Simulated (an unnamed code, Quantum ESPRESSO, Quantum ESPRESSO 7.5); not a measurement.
# honeycomb AlP, 1 layer: response to a perpendicular field

Aim: how honeycomb AlP, 1 layer screens a field along its normal, and what the field does to its bands.

Program: Quantum ESPRESSO 7.5. Level of theory: plane-wave DFT, PBE, SG15 norm-conserving pseudopotentials (geometry and cross-check by the unnamed code with PAW datasets; geometry under PBE). Results are calculated unless marked as measured.

### Step 1. Set-up

The cell holds 2 atoms: 1 P and 1 Al. Cell: a = 3.940 Å, b = 3.940 Å, c = 17.300 Å, α = 90.0°, β = 90.0°, γ = 120.0°. It derives from AlP. Vacuum lies along c.

This sheet is a model structure: its symmetry is held, and its stability is not tested here.

### Step 2. Relaxation with the unnamed code

The geometry comes first, from a plane-wave PAW code, so that the later runs on this slab share one structure.

File input.yaml:

```yaml
crystal:
  lattice:
    - [3.94, 0.0, 0.0]
    - [-1.97, 3.4121400909, 0.0]
    - [0.0, 0.0, 17.3]
  atoms:
    - { symbol: P, position: [0.6666666667, 0.3333333333, 0.4913294798] }
    - { symbol: Al, position: [0.3333333333, 0.6666666667, 0.5086705202] }
kpoints:
  mp_grid: { grid: [12, 12, 1] }
hamiltonian:
  xc: pbe
scf:
  occupations: { method: fermi_dirac, width: 0.05 }
  convergence: { dr2_threshold: 1.0e-08 }
efield:
  axis: 3
  dipole_correction: true
  ramp_position: 0.97
  ramp_width: 0.04
relax:
  f_tol: 0.01
  cell: { fix: [c, alpha, beta] }
output:
  write_potential: true
  write_density: true
  volumetric_format: npy
```

Command:

```sh
dft run input.yaml --threads 4 --pin off --max-ram 8192MiB --backend cpu --events-out ev --progress --plain --runs-dir out
```

Numbers of over 12 decimals in the logs are rounded to 6 here.

Log:

```text
Warning: relax.cell: scf.convergence.dr2_threshold = 1e-8 eV is looser than the 2e-10 eV advised for a relaxation that steers and ends on the stress (1e-10 eV for each atom of the cell: 2). What an SCF threshold leaves in a stress goes as its square root, and in the free energy as the threshold itself, and one threshold admits the most on a small cell: [figures from the program's tests cut] Set scf.convergence.dr2_threshold to 2e-10 eV or tighter. The threshold is an SCF's pass mark: one that does not reach it within its budget of iterations ends unconverged, or closes short of it on a stop that the run arms, and scf.convergence.dr2_threshold's page says what that costs each kind of run
Engine: dft, aarch64-unknown-linux-gnu
Pseudopotentials: kind: paw
Pseudopotential: P, paw, valence charge 5, recommended cutoff 420 eV (normal), P.paw
Pseudopotential: Al, paw, valence charge 3, recommended cutoff 420 eV (normal), Al.paw
Functional definition: PBE
  parameter kappa = 0.804
  parameter beta = 0.066725
  exchange = pbe_x(kappa = kappa, mu = beta*pi^2/3)
  correlation = pbe_c(beta = beta)
Crystal: 2 atoms, lattice volume = 232.578 Å³
Basis set: ecut = 420 eV, 4593 PW (Γ), exchange–correlation on 54×54×240 points (8 copies of the dense FFT grid, shifted against one another)
Bands: 8, of which v1, the nominal top of the filled ones, is band 4 counted from 1 (3 counted from 0)
Symmetry: 6 space group operations
Space group: P3m1 (ITA 156), of the structure as read, at distance tolerance 6.1e-5 Å
k-points: 19 of 144 (time reversal used)
Non-local potential: P, projectors of the file, l = 0: 2, l = 1: 2, l = 2: 2
Non-local potential: Al, projectors of the file, l = 0: 2, l = 1: 2, l = 2: 1
PAW form: soft (Blöchl's): semilocal exchange-correlation on the pseudo side does not see the compensation charge
PAW one-centre angular grid: P, 110 points (default); XC on 64 Gauss nodes
PAW one-centre angular grid: Al, 110 points (default); XC on 64 Gauss nodes
Initial density: superposition of atomic densities (neutral atoms: chi_scale 0, normalization atom), corrected by the library's trained network
Initial wavefunctions: pseudopotential atomic-orbital guess
Functional: x = pbe(κ = 0.804, μ = 0.219515), c = pbe(β = 0.066725)
SCF iter   1: F=—  HF=-1293.382090 eV  |F-HF|=—  |Δ(HF+E_count)|=         —  Δρ=1.74e-3  dr2=1.44e-2  ethr=1.77e-3  p=0.062 e·Å  D=4.85e-2 V/Å  ΔV_dip=-0.84 eV  dr2_dipole=2.85e-4  V_vac-E_F(+/−)=3.60/4.44 eV  ⟨swp⟩=8.6  Hψ=1689  notcnv=0
efield: sawtooth ramp at fractional position 0.9700 (set: `efield.ramp_position`, or a place that a band, a saddle search or an elastic batch's reference lends), width 0.0400; the density the first Hamiltonian is built on has a dipole p = 0.062 e·Å; the dipole correction subtracts the counter field D = 4.85e-2 V/Å, which shifts the + side's vacuum level by -0.84 eV against the − side's; the planar-averaged density in the ramp window peaks in size at 2.5e-5 e/Å³
preconditioner: auto → none  [insulator: Δε(μ)=2.239 eV  Ē_g=8.715 eV  σ=0.050 eV  W_gap=1.00  n_scr=8 (ndim 8)  ℏωp=6.9 eV  f_vac=0.693  D(μ)=0.00/eV (n_scr^D=0)  ε∞_Penn≈1.6]
SCF iter   2: F=—  HF=-1293.381894 eV  |F-HF|=—  |Δ(HF+E_count)|=   1.96e-4  Δρ=8.16e-4  dr2=5.43e-3  ethr=1.81e-4  p=0.049 e·Å  D=3.80e-2 V/Å  ΔV_dip=-0.66 eV  dr2_dipole=7.33e-4  V_vac-E_F(+/−)=3.82/4.48 eV  ⟨swp⟩=3.0  Hψ=454  notcnv=0
SCF iter   3: F=—  HF=-1293.381337 eV  |F-HF|=—  |Δ(HF+E_count)|=   5.57e-4  Δρ=3.90e-4  dr2=1.28e-3  ethr=6.79e-5  p=0.063 e·Å  D=4.93e-2 V/Å  ΔV_dip=-0.85 eV  dr2_dipole=2.15e-4  V_vac-E_F(+/−)=3.73/4.58 eV  ⟨swp⟩=2.1  Hψ=281  notcnv=0
SCF iter   4: F=—  HF=-1293.381328 eV  |F-HF|=—  |Δ(HF+E_count)|=   9.14e-6  Δρ=1.92e-4  dr2=1.23e-4  ethr=1.59e-5  p=0.058 e·Å  D=4.51e-2 V/Å  ΔV_dip=-0.78 eV  dr2_dipole=1.25e-6  V_vac-E_F(+/−)=3.78/4.56 eV  ⟨swp⟩=2.2  Hψ=247  notcnv=0
SCF iter   5: F=—  HF=-1293.381441 eV  |F-HF|=—  |Δ(HF+E_count)|=   1.14e-4  Δρ=5.76e-5  dr2=9.60e-6  ethr=1.54e-6  p=0.057 e·Å  D=4.46e-2 V/Å  ΔV_dip=-0.77 eV  dr2_dipole=1.14e-7  V_vac-E_F(+/−)=3.80/4.58 eV  ⟨swp⟩=2.7  Hψ=270  notcnv=0
SCF iter   6: F=—  HF=-1293.381480 eV  |F-HF|=—  |Δ(HF+E_count)|=   3.91e-5  Δρ=1.06e-5  dr2=2.31e-7  ethr=1.20e-7  p=0.057 e·Å  D=4.45e-2 V/Å  ΔV_dip=-0.77 eV  dr2_dipole=4.90e-10  V_vac-E_F(+/−)=3.81/4.58 eV  ⟨swp⟩=2.9  Hψ=256  notcnv=0
SCF iter   7: F=-1293.381482 eV  HF=-1293.381482 eV  |F-HF|=1.56e-8  |Δ(HF+E_count)|=   1.57e-6  Δρ=9.90e-7  dr2=2.58e-9  ethr=1.25e-10  p=0.057 e·Å  D=4.45e-2 V/Å  ΔV_dip=-0.77 eV  dr2_dipole=7.31e-11  V_vac-E_F(+/−)=3.81/4.58 eV  ⟨swp⟩=8.6  Hψ=1017  notcnv=0
SCF 1 converged in 7 iterations: F = -1293.381482 eV  dr2 = 2.58e-9
  greatest PAW one-centre occupation: 0.781 electrons in one spin orbital (limit 2), on the P atom at site 0 (counted from 0), in its partial waves of l = 0
relax step   1: F+E_penalty+E_count = -1293.38148187 eV  Δ(F+E_penalty+E_count) = +0.000e0 eV  max|allowed force component| = 1.390e-1 eV/Å  Δτ_max = 0.0000 Å  P = -0.196 GPa  Ω = 232.578 Å³  fix = [c, alpha, beta]  reactions: c -0.028 GPa  (7 SCF iters, accepted)
Crystal: 2 atoms, lattice volume = 231.749 Å³
Basis set: ecut = 420 eV, 4569 PW (Γ), exchange–correlation on 54×54×240 points (8 copies of the dense FFT grid, shifted against one another)
Initial density: handed on by an earlier stage of this run
Initial wavefunctions: those handed on with the density
iter 1 solved again at ethr=6.50e-6 eV; its pass at ethr=3.10e-3 eV (dr2=5.20e-4 eV) is discarded
SCF iter   1: F=—  HF=-1293.386098 eV  |F-HF|=—  |Δ(HF+E_count)|=         —  Δρ=2.86e-4  dr2=5.37e-4  ethr=6.50e-6  p=0.057 e·Å  D=4.45e-2 V/Å  ΔV_dip=-0.77 eV  dr2_dipole=8.44e-5  V_vac-E_F(+/−)=3.82/4.58 eV  ⟨swp⟩=2.9  Hψ=1624  notcnv=0
efield: sawtooth ramp at fractional position 0.9700 (set: `efield.ramp_position`, or a place that a band, a saddle search or an elastic batch's reference lends), width 0.0400; the density the first Hamiltonian is built on has a dipole p = 0.057 e·Å; the dipole correction subtracts the counter field D = 4.45e-2 V/Å, which shifts the + side's vacuum level by -0.77 eV against the − side's; the planar-averaged density in the ramp window peaks in size at 5.6e-8 e/Å³
preconditioner: auto → none  [insulator: Δε(μ)=2.320 eV  Ē_g=8.769 eV  σ=0.050 eV  W_gap=1.00  n_scr=8 (ndim 8)  ℏωp=6.9 eV  f_vac=0.690  D(μ)=0.00/eV (n_scr^D=0)  ε∞_Penn≈1.6]
[...]
SCF iter   3: F=—  HF=-1293.392942 eV  |F-HF|=—  |Δ(HF+E_count)|=   1.75e-3  Δρ=3.06e-4  dr2=2.22e-4  ethr=8.84e-5  p=0.035 e·Å  D=2.72e-2 V/Å  ΔV_dip=-0.47 eV  dr2_dipole=1.96e-5  V_vac-E_F(+/−)=3.95/4.42 eV  ⟨swp⟩=2.1  Hψ=259  notcnv=0
SCF iter   4: F=—  HF=-1293.393016 eV  |F-HF|=—  |Δ(HF+E_count)|=   7.45e-5  Δρ=8.27e-5  dr2=1.39e-5  ethr=2.77e-6  p=0.032 e·Å  D=2.48e-2 V/Å  ΔV_dip=-0.43 eV  dr2_dipole=2.19e-8  V_vac-E_F(+/−)=3.98/4.41 eV  ⟨swp⟩=2.7  Hψ=248  notcnv=0
SCF iter   5: F=—  HF=-1293.393050 eV  |F-HF|=—  |Δ(HF+E_count)|=   3.30e-5  Δρ=1.92e-5  dr2=7.58e-7  ethr=1.74e-7  p=0.031 e·Å  D=2.45e-2 V/Å  ΔV_dip=-0.42 eV  dr2_dipole=2.87e-10  V_vac-E_F(+/−)=3.98/4.40 eV  ⟨swp⟩=2.5  Hψ=233  notcnv=0
SCF iter   6: F=—  HF=-1293.393054 eV  |F-HF|=—  |Δ(HF+E_count)|=   4.50e-6  Δρ=2.13e-6  dr2=1.24e-8  ethr=9.48e-9  p=0.031 e·Å  D=2.45e-2 V/Å  ΔV_dip=-0.42 eV  dr2_dipole=4.67e-10  V_vac-E_F(+/−)=3.98/4.40 eV  ⟨swp⟩=2.2  Hψ=218  notcnv=0
SCF iter   7: F=-1293.393054 eV  HF=-1293.393054 eV  |F-HF|=2.01e-10  |Δ(HF+E_count)|=   7.99e-9  Δρ=4.29e-7  dr2=3.77e-10  ethr=1.25e-10  p=0.031 e·Å  D=2.45e-2 V/Å  ΔV_dip=-0.42 eV  dr2_dipole=1.01e-11  V_vac-E_F(+/−)=3.98/4.40 eV  ⟨swp⟩=10.2  Hψ=888  notcnv=0
SCF 3 converged in 7 iterations: F = -1293.393054 eV  dr2 = 3.77e-10
  greatest PAW one-centre occupation: 0.778 electrons in one spin orbital (limit 2), on the P atom at site 0 (counted from 0), in its partial waves of l = 0
relax step   3: F+E_penalty+E_count = -1293.39305403 eV  Δ(F+E_penalty+E_count) = -7.067e-3 eV  max|allowed force component| = 3.741e-2 eV/Å  Δτ_max = 0.0552 Å  P = -0.025 GPa  Ω = 232.180 Å³  energy of the carried Pulay correction = +1.361e-5 eV  fix = [c, alpha, beta]  reactions: c -0.004 GPa  (7 SCF iters, accepted)
[...]
relax step   4: F+E_penalty+E_count = -1293.39537768 eV  Δ(F+E_penalty+E_count) = -2.324e-3 eV  max|allowed force component| = 6.919e-3 eV/Å  Δτ_max = 0.0593 Å  P = -0.004 GPa  Ω = 232.543 Å³  energy of the carried Pulay correction = +1.212e-6 eV  fix = [c, alpha, beta]  reactions: c +0.000 GPa  (7 SCF iters, accepted)
[...]
relax step   5: F+E_penalty+E_count = -1293.39549668 eV  Δ(F+E_penalty+E_count) = -1.190e-4 eV  max|allowed force component| = 2.522e-3 eV/Å  Δτ_max = 0.0135 Å  P = -0.008 GPa  Ω = 232.627 Å³  energy of the carried Pulay correction = -1.649e-6 eV  fix = [c, alpha, beta]  reactions: c +0.000 GPa  (6 SCF iters, accepted)
Initial wavefunctions: pseudopotential atomic-orbital guess (no wavefunctions were taken with the density)
iter 1 solved again at ethr=7.46e-7 eV; its pass at ethr=3.10e-3 eV (dr2=5.97e-5 eV) is discarded
SCF iter   1: F=—  HF=-1293.395464 eV  |F-HF|=—  |Δ(HF+E_count)|=         —  Δρ=1.47e-6  dr2=3.65e-9  ethr=7.46e-7  p=0.003 e·Å  D=2.42e-3 V/Å  ΔV_dip=-0.04 eV  dr2_dipole=1.14e-12  V_vac-E_F(+/−)=4.18/4.22 eV  ⟨swp⟩=4.2  Hψ=2170  notcnv=0
efield: sawtooth ramp at fractional position 0.9700 (set: `efield.ramp_position`, or a place that a band, a saddle search or an elastic batch's reference lends), width 0.0400; the density the first Hamiltonian is built on has a dipole p = 0.003 e·Å; the dipole correction subtracts the counter field D = 2.42e-3 V/Å, which shifts the + side's vacuum level by -0.04 eV against the − side's; the planar-averaged density in the ramp window peaks in size at 4.9e-8 e/Å³
eigensolver tolerance schedule: the retry pair's looser diagonalisation over-reported the residual by 16335.43 of it (diagonalisation noise at an unbounded share of the residual, at the tolerance the schedule requests for it); recorded, not acted on — ethr = c·dr2/N_el stays at c = 1.0e-1
preconditioner: auto → none  [insulator: Δε(μ)=2.312 eV  Ē_g=8.846 eV  σ=0.050 eV  W_gap=1.00  n_scr=8 (ndim 8)  ℏωp=6.9 eV  f_vac=0.693  D(μ)=0.00/eV (n_scr^D=0)  ε∞_Penn≈1.6]
SCF iter   2: F=—  HF=-1293.395498 eV  |F-HF|=—  |Δ(HF+E_count)|=   3.40e-5  Δρ=9.07e-7  dr2=1.82e-9  ethr=4.57e-11  p=0.003 e·Å  D=2.42e-3 V/Å  ΔV_dip=-0.04 eV  dr2_dipole=2.39e-12  V_vac-E_F(+/−)=4.18/4.22 eV  ⟨swp⟩=14.8  Hψ=1419  notcnv=0
SCF iter   3: F=-1293.395498 eV  HF=-1293.395498 eV  |F-HF|=1.08e-10  |Δ(HF+E_count)|=  2.96e-10  Δρ=5.47e-7  dr2=5.34e-10  ethr=2.28e-11  p=0.003 e·Å  D=2.42e-3 V/Å  ΔV_dip=-0.04 eV  dr2_dipole=8.94e-14  V_vac-E_F(+/−)=4.18/4.22 eV  ⟨swp⟩=6.8  Hψ=783  notcnv=0
SCF 6 converged in 3 iterations: F = -1293.395498 eV  dr2 = 5.34e-10
relax step   6: F+E_penalty+E_count = -1293.39549764 eV  Δ(F+E_penalty+E_count) = -9.546e-7 eV  max|allowed force component| = 2.523e-3 eV/Å  Δτ_max = 0.0000 Å  P = -0.008 GPa  Ω = 232.627 Å³  fix = [c, alpha, beta]  reactions: c -0.000 GPa  stress off target by 1.22e-2 GPa on what of the cell is left free  SCF on the basis re-selected at this cell (its energy is not comparable with the rows above)  (3 SCF iters)
basis re-selected at this cell: Δ(F+E_penalty+E_count) = -9.546e-7 eV, ΔP = +0.000 GPa vs the last step (what re-selecting the basis moved, of the pressure what is left beyond the Pulay correction that the steps carried, after the strain that the cell walked since its last selection, with what the two solves' SCF thresholds leave and, on support functions, any second-order correction that the steps lacked; it is no m [...]
SCF converged after 3 iterations
Free energy (F): -1293.395498 eV
Harris-Foulkes:  -1293.395498 eV  (|F-HF|=1.08e-10)
Internal energy: -1293.395498 eV  (E = F + TS)
E sigma→0 (E₀):  -1293.395498 eV
Fermi energy:    -2.356820 eV
Dipole field:    D = 0.002418 V/Å  (p = 0.003108 e·Å, saw-weighted, corrected)
Work function:   Φ+ = 4.1789 eV   Φ− = 4.2208 eV
Levels:          The Fermi level and band energies are counted from a zero that moves with the ramp; work functions are not
--- Per-component energies (eV) ---
  E_band       = -61.530599
  E_kinetic    = 91.441139
  E_local      = -1035.968961  (includes V_loc(G=0)·N_el)
  E_nonlocal   = 44.741685
  E_hartree    = 468.760821
  E_xc         = -100.003400
  E_vxc        = -87.911677  (∫ρ·V_xc dr)
  E_paw        = -1036.882712  (= ΣΔE_a)
  E_vpaw       = -11.350992  (= ΣTr[D̂ρ^β])
  E_aug_tail   = 0.000001  (compensation charges beyond the density's cutoff)
  E_efield     = 0.000004  (sawtooth field / dipole correction)
  E_vefield    = -0.003301  (∫n·V_field dr)
  E_ewald      = 274.515926
  E_smearing   = -0.000000  (= −TS)
  E_closure    = 0.000000  (closes the sum)
  Σ components = -1293.395498   (vs F -1293.395498, Δ=0.00e0)
--- Forces (eV/Å), atoms counted from 1 ---
  atom   1  P      0.00000000     0.00000000     0.00252499
  atom   2  Al     0.00000000    -0.00000000    -0.00252159
  max |Σ_I F_I| component: 3.40e-6 eV/Å
--- Stress (GPa, compression-positive) ---
       -0.012197       0.000000       0.000000
        0.000000      -0.012197       0.000000
        0.000000       0.000000      -0.000035
  P = ⅓ Tr σ = -0.0081 GPa (-0.081 kbar)
--- Band table (eV; the first three rows and the last of 19) ---
  k-point 0: bands = ["-14.0899", "-5.3912", "-4.4623", "-4.4623", "-1.1961", "0.8990", "1.0349", "1.0349"]
  k-point 1: bands = ["-14.0282", "-5.3231", "-4.9313", "-4.5518", "-0.8279", "0.8859", "1.0992", "1.2768"]
  k-point 2: bands = ["-13.8481", "-5.8977", "-5.1220", "-4.7723", "-0.4243", "0.8470", "1.6361", "1.6895"]
  k-point 18: bands = ["-12.5822", "-8.5632", "-6.9897", "-3.5086", "-0.8558", "1.8930", "2.3488", "2.8034"]
--- Relaxed structure (5 steps of the walk, 5 accepted, 1 SCFs on fresh bases) ---
  F+E_penalty+E_count = -1293.39549764 eV   max|allowed force component| = 2.523e-3 eV/Å   (the final SCF, on the basis selected at the relaxed cell)
  cell:  # Å, volume = 232.6266 Å³
    - [3.940409, 0.0, 0]
    - [-1.970204, 3.412494, 0]
    - [0, 0, 17.3]
  atoms:
    - { symbol: P, position: [0.666667, 0.333333, 0.499544] }
    - { symbol: Al, position: [0.333333, 0.666667, 0.500456] }
```

It took 5.2 s on 4 threads of Arm Neoverse V2, shared host; peak memory 0.35 GiB; 19 s of CPU time.

Step by step:

```
step  energy less that of the first step (eV)  largest force component (eV/Å)  pressure (GPa)  volume (Å³)
   1                                   0.0000                          0.1390           -0.20       232.58
   2                                  -0.0045                          0.1028           -0.09       231.75
   3                                  -0.0116                          0.0374           -0.02       232.18
   4                                  -0.0139                          0.0069            0.00       232.54
   5                                  -0.0140                          0.0025           -0.01       232.63
  6*                                  -0.0140                          0.0025           -0.01       232.63
```

Relaxation steps marked * repeat the geometry before them on a plane-wave basis chosen anew for their cell, so energy and pressure can jump there.

Forces are held to the 6 operations that the run works with; a distortion that breaks them can't arise in this run.

```
cell as run  before  after  change
      a (Å)   3.940  3.940  +0.0 %
      b (Å)   3.940  3.940  +0.0 %
```

The atoms that moved most (Å, along periodic axes as changes of fractional coordinates times the final cell, across vacuum about the mean position):

```
atom     dx     dy      dz  length
  P1  0.000  0.000   0.142   0.142
 Al2  0.000  0.000  -0.142   0.142
```

Final coordinates:

```xyz
2
Lattice="3.9404 0.0000 0.0000 -1.9702 3.4125 0.0000 0.0000 0.0000 17.3000" Properties=species:S:1:pos:R:3
P     1.9702    1.1375    8.6421
Al    0.0000    2.2750    8.6579
```

Read from the output:

```
free energy                                                      : -1293.3955 eV
Fermi energy                                                     : -2.357 eV
gap by band count                                                : 2.312 eV
symmetry operations                                              : 6
dipole along the normal                                          : 0.003108 e·Å
vacuum level at the upper face over a Fermi level inside the gap : 4.179 eV
vacuum level at the lower face over a Fermi level inside the gap : 4.221 eV
```

[end of part 1 of 6]

[Logs are printed without paths, hosts, clocks, repeated set-up lines and the standing remarks that a program may print on its own settings, such as how far it seeks lower states.]

[Hosts, paths, dates, database ids (printed as entryN), source tags and the programs' standing remarks are cut or masked in the printed files.]

[Maps of the electrostatic potential energy from the unnamed code leave out the sawtooth potential of an applied field or a dipole correction, so their vacuum need not be flat; planar profiles and work functions include it.]
